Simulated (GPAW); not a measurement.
# 1T-SiS2 monolayer in an electric field, part 2 of 2

Aim: the dipole that a field along the normal induces in 1T-SiS2 monolayer.

GPAW 26.7.0; GPAW, PAW setups; layer in a repeated cell with vacuum, relaxation of atoms and in-plane cell (the session's first sound run).

So far, upper work function (eV): step 3 (the slab's potential) 5.76.

## 7. Field on

Level of this step: GPAW, PAW setups; slab in vacuum (GPAW).

The input, run.py:

```python
import json
import numpy as np
from ase import Atoms
from gpaw import GPAW, PW
from gpaw.external import ConstantElectricField

slab = Atoms(
    ['S', 'Si', 'S'],
    positions=[
        [1.65126, 0.95336, 8.00000],
        [-0.00000, -0.00000, 9.32675],
        [-0.00000, 1.90672, 10.65349]],
    cell=[[3.30252, -0.0, 0.0], [-1.65126, 2.86006, 0.0], [0.0, 0.0, 18.6535]],
    pbc=[True, True, False])

slab.calc = GPAW(mode=PW(400), xc='PBE', kpts={'size': (12, 12, 1), 'gamma': True},
                 occupations={'name': 'fermi-dirac', 'width': 0.05}, nbands='200%',
                 convergence={'density': 1e-05}, maxiter=200,
                 poissonsolver={'dipolelayer': 'xy'},
                 external=ConstantElectricField(0.05, [0, 0, 1]),
                 symmetry={'tolerance': 1e-3}, txt='slab.txt')
result = {}
energy = slab.get_potential_energy()
fermi = slab.calc.get_fermi_level()
v = slab.calc.get_electrostatic_potential().mean((0, 1)) - fermi
n = slab.calc.get_pseudo_density().mean((0, 1))
L = slab.cell[2, 2]
z = np.arange(len(v)) * L / len(v)
low, high = slab.positions[:, 2].min(), slab.positions[:, 2].max()
below, above = np.interp([low - 5.8, high + 5.8], z, v)
slopes = [np.interp(x, z, np.gradient(v, z)) for x in (low - 5.8, high + 5.8)]
eps = np.array([[slab.calc.get_eigenvalues(k, s) for k in range(len(slab.calc.get_ibz_k_points()))]
                for s in range(slab.calc.get_number_of_spins())]) - fermi
top, bottom = eps[eps < 0].max(), eps[eps > 0].min()
dipole = slab.get_dipole_moment()[2]
print(f'energy {energy:.4f} eV, Fermi level {fermi:.4f} eV, dipole {dipole:.5f} e A')
print(f'potential 5.8 A off the faces, from the Fermi level: lower {below:.4f} eV, upper {above:.4f} eV')
print(f'slope of the potential there: lower {slopes[0]:.5f}, upper {slopes[1]:.5f} eV/A')
print(f'nearest levels on the mesh: {top:.4f} and {bottom:.4f} eV')
print('magnetic moment', round(slab.get_magnetic_moment(), 3))
result.update(energy=energy, fermi=fermi, dipole=dipole, below=below, above=above, slopes=slopes, edges=[top, bottom],
              z=z.tolist(), v=v.tolist(), n=n.tolist(), positions=slab.positions.tolist(),
              forces=slab.get_forces(apply_constraint=False).tolist(), moments=slab.get_magnetic_moments().tolist())
json.dump(result, open('result.json', 'w'))
```

Started as:

```bash
OMP_NUM_THREADS=1 OPENBLAS_NUM_THREADS=1 python run.py
```

Output:

```text
energy -15.2030 eV, Fermi level -2.1279 eV, dipole 0.01196 e A
potential 5.8 A off the faces, from the Fermi level: lower 5.8722 eV, upper 5.6429 eV
slope of the potential there: lower 0.00001, upper 0.00001 eV/A
nearest levels on the mesh: -0.7233 and 0.6727 eV
magnetic moment 0.0
```

Wall time 54 s (1 thread of Arm Neoverse V1, shared host); peak memory 0.27 GiB.

Electrostatic potential energy of an electron (without an applied field's), less the Fermi level, planar mean against z:

z (Å), electrostatic potential energy of an electron (without an applied field's), less the Fermi level, planar mean (eV) and a bar from the least value:
```
      0.0        5.8 ##############################
      0.5        5.9 ##############################
      1.0        5.9 ##############################
      1.5        5.9 ##############################
      2.0        5.9 ##############################
      2.5        5.9 ##############################
      3.0        5.9 ##############################
      3.5        5.9 ##############################
      4.0        5.9 ##############################
      4.5        5.9 ##############################
      5.0        5.9 ##############################
      5.5        5.9 ##############################
      6.0        5.8 ##############################
      6.5        5.4 #############################
      7.0        3.7 ###########################
      7.5       -3.7 ##################
      8.0      -17.3 
      8.5       -7.8 ############
      9.0      -10.1 #########
      9.5      -12.5 ######
     10.0       -6.9 ##############
     10.5      -15.7 ##
     11.0       -8.5 ###########
     11.5        2.3 #########################
     12.0        4.9 #############################
     12.5        5.5 ##############################
     13.0        5.6 ##############################
     13.5        5.6 ##############################
     14.0        5.6 ##############################
     14.5        5.6 ##############################
     15.0        5.6 ##############################
     15.5        5.6 ##############################
     16.0        5.6 ##############################
     16.5        5.6 ##############################
     17.0        5.6 ##############################
     17.5        5.6 ##############################
     18.0        5.6 ##############################
     18.5        5.7 ##############################
```

## 8. In a field

Changes to run.py since step 7:

```diff
@@ -19,3 +19,3 @@
                  poissonsolver={'dipolelayer': 'xy'},
-                 external=ConstantElectricField(0.05, [0, 0, 1]),
+                 external=ConstantElectricField(0.1, [0, 0, 1]),
                  symmetry={'tolerance': 1e-3}, txt='slab.txt')
```

Output:

```text
energy -15.2039 eV, Fermi level -2.1282 eV, dipole 0.02392 e A
potential 5.8 A off the faces, from the Fermi level: lower 5.9872 eV, upper 5.5287 eV
slope of the potential there: lower 0.00002, upper 0.00002 eV/A
nearest levels on the mesh: -0.7233 and 0.6727 eV
magnetic moment 0.0
```

It took 53 s on 1 thread; peak memory 0.27 GiB.

Table of electrostatic potential energy of an electron (without an applied field's), less the Fermi level, planar mean by z:

| z (Å) | electrostatic potential energy of an electron (without an applied field's), less the Fermi level, planar mean (eV) |
| --- | --- |
| 0 | 5.76 |
| 1 | 5.99 |
| 2 | 5.99 |
| 3 | 5.99 |
| 4 | 5.99 |
| 5 | 5.98 |
| 6 | 5.89 |
| 7 | 3.82 |
| 8 | -17.2 |
| 9 | -10.1 |
| 10 | -6.89 |
| 11 | -8.53 |
| 12 | 4.83 |
| 13 | 5.50 |
| 14 | 5.53 |
| 15 | 5.53 |
| 16 | 5.53 |
| 17 | 5.53 |
| 18 | 5.53 |

The dipole is now 0.0239 e Å, against -7.3e-5 in the run without a field.

## 9. In a field

Changes to run.py since step 8:

```diff
@@ -19,3 +19,3 @@
                  poissonsolver={'dipolelayer': 'xy'},
-                 external=ConstantElectricField(0.1, [0, 0, 1]),
+                 external=ConstantElectricField(0.2, [0, 0, 1]),
                  symmetry={'tolerance': 1e-3}, txt='slab.txt')
```

Output:

```text
energy -15.2075 eV, Fermi level -2.1293 eV, dipole 0.04785 e A
potential 5.8 A off the faces, from the Fermi level: lower 6.2181 eV, upper 5.3011 eV
slope of the potential there: lower 0.00003, upper 0.00004 eV/A
nearest levels on the mesh: -0.7232 and 0.6725 eV
magnetic moment 0.0
```

The job ended after 53 s (1 thread; peak memory 0.27 GiB).

The dipole is now 0.0479 e Å, against -7.3e-5 in the run without a field.

## 10. In a field

Changes to run.py since step 9:

```diff
@@ -19,3 +19,3 @@
                  poissonsolver={'dipolelayer': 'xy'},
-                 external=ConstantElectricField(0.2, [0, 0, 1]),
+                 external=ConstantElectricField(0.3, [0, 0, 1]),
                  symmetry={'tolerance': 1e-3}, txt='slab.txt')
```

Output:

```text
energy -15.2135 eV, Fermi level -2.1313 eV, dipole 0.07179 e A
potential 5.8 A off the faces, from the Fermi level: lower 6.4503 eV, upper 5.0744 eV
slope of the potential there: lower 0.00005, upper 0.00006 eV/A
nearest levels on the mesh: -0.7230 and 0.6723 eV
magnetic moment 0.0
```

Run time: 53 s. Hardware: 1 thread; peak memory 0.27 GiB.

The dipole is now 0.0718 e Å, against -7.3e-5 in the run without a field.

## 11. The series

The members are put on one axis.

This step: induced dipole against applied field (GPAW 26.7.0).

Dipole along the normal against field:

| field (V/Å) | dipole along the normal (e·Å) |
| --- | --- |
| -0.200 | -0.0478 |
| -0.100 | -0.0239 |
| -0.050 | -0.0120 |
| 0.000 | -7.3e-5 |
| 0.050 | 0.0120 |
| 0.100 | 0.0239 |
| 0.200 | 0.0479 |
| 0.300 | 0.0718 |

## 12. A changed run

One more run, with changed settings.

This step: GPAW, PAW setups; slab in vacuum (GPAW 26.7.0).

Changes to run.py since step 10:

```diff
@@ -4,3 +4,2 @@
 from gpaw import GPAW, PW
-from gpaw.external import ConstantElectricField
 
@@ -15,7 +14,6 @@
 
-slab.calc = GPAW(mode=PW(400), xc='PBE', kpts={'size': (12, 12, 1), 'gamma': True},
+slab.calc = GPAW(mode=PW(100), xc='PBE', kpts={'size': (12, 12, 1), 'gamma': True},
                  occupations={'name': 'fermi-dirac', 'width': 0.05}, nbands='200%',
-                 convergence={'density': 1e-05}, maxiter=200,
+                 convergence={'density': 1e-05}, maxiter=75,
                  poissonsolver={'dipolelayer': 'xy'},
-                 external=ConstantElectricField(0.3, [0, 0, 1]),
                  symmetry={'tolerance': 1e-3}, txt='slab.txt')
```

Output:

```text
energy -12.2109 eV, Fermi level -2.0930 eV, dipole -0.00007 e A
potential 5.8 A off the faces, from the Fermi level: lower 5.7988 eV, upper 5.8001 eV
slope of the potential there: lower -0.00785, upper 0.00785 eV/A
nearest levels on the mesh: -0.7689 and 0.7198 eV
magnetic moment 0.0
```

Run time: 4.2 s. Hardware: 1 thread; peak memory 0.12 GiB.

The run finished. A setting was moved off its sound value on purpose, so it serves as a test and not as the result.

The fault put into the input: a cutoff far too low (ecut = 100).

The two runs compared:

```csv
quantity,this run,sound run,difference
upper work function (eV),5.8001,5.7580,0.0421
lower work function (eV),5.7988,5.7568,0.0421
upper ionisation energy (eV),6.5690,6.4813,0.0876
```

One result that differs is the upper ionisation energy, 6.57 eV against 6.48 eV.

## 13. What came out

| Item | Value |
| --- | --- |
| work function, both faces (Fermi level placed in the gap by the smearing) | 5.76 eV |
| ionisation energy from the upper face (highest filled level on the mesh) | 6.48 eV |
| electron affinity from the upper face (lowest empty Kohn-Sham level on the mesh) | 5.09 eV |
| dipole along the normal | -7.3e-5 e Å, near the numerical noise |
| induced dipole per field | 0.239 e Å per V/Å |
| out-of-plane polarisability per area, α/(ε0 A) | 4.58 Å |

**Reading.** The field induces 0.239 e Å per V/Å, a polarisable thickness α/(ε0 A) of 4.58 Å beside 2.65 Å between the outermost nuclei. A perfect conductor would give the distance between its two image planes; a dielectric of thickness t gives t(1 - 1/ε). The levels nearest the Fermi level on the mesh lie 1.40 eV apart, so the slab is gapped there: the smearing puts the Fermi level inside the gap, and from either face the ionisation energy is the work function plus 0.72 eV. Both are Kohn-Sham levels on the mesh, and semilocal gaps are too small, so the affinity tends to come out too large and the ionisation energy too small. The induced dipole is linear in the field over this range. The layer's cell and atoms come from the relaxation; spin-orbit coupling and temperature are left out.

[Logs are printed without paths, hosts, clocks, repeated set-up lines and the standing remarks that a program may print on its own settings, such as how far it seeks lower states.]

[Hosts, paths, dates, database ids (printed as entryN), source tags and the programs' standing remarks are cut or masked in the printed files.]
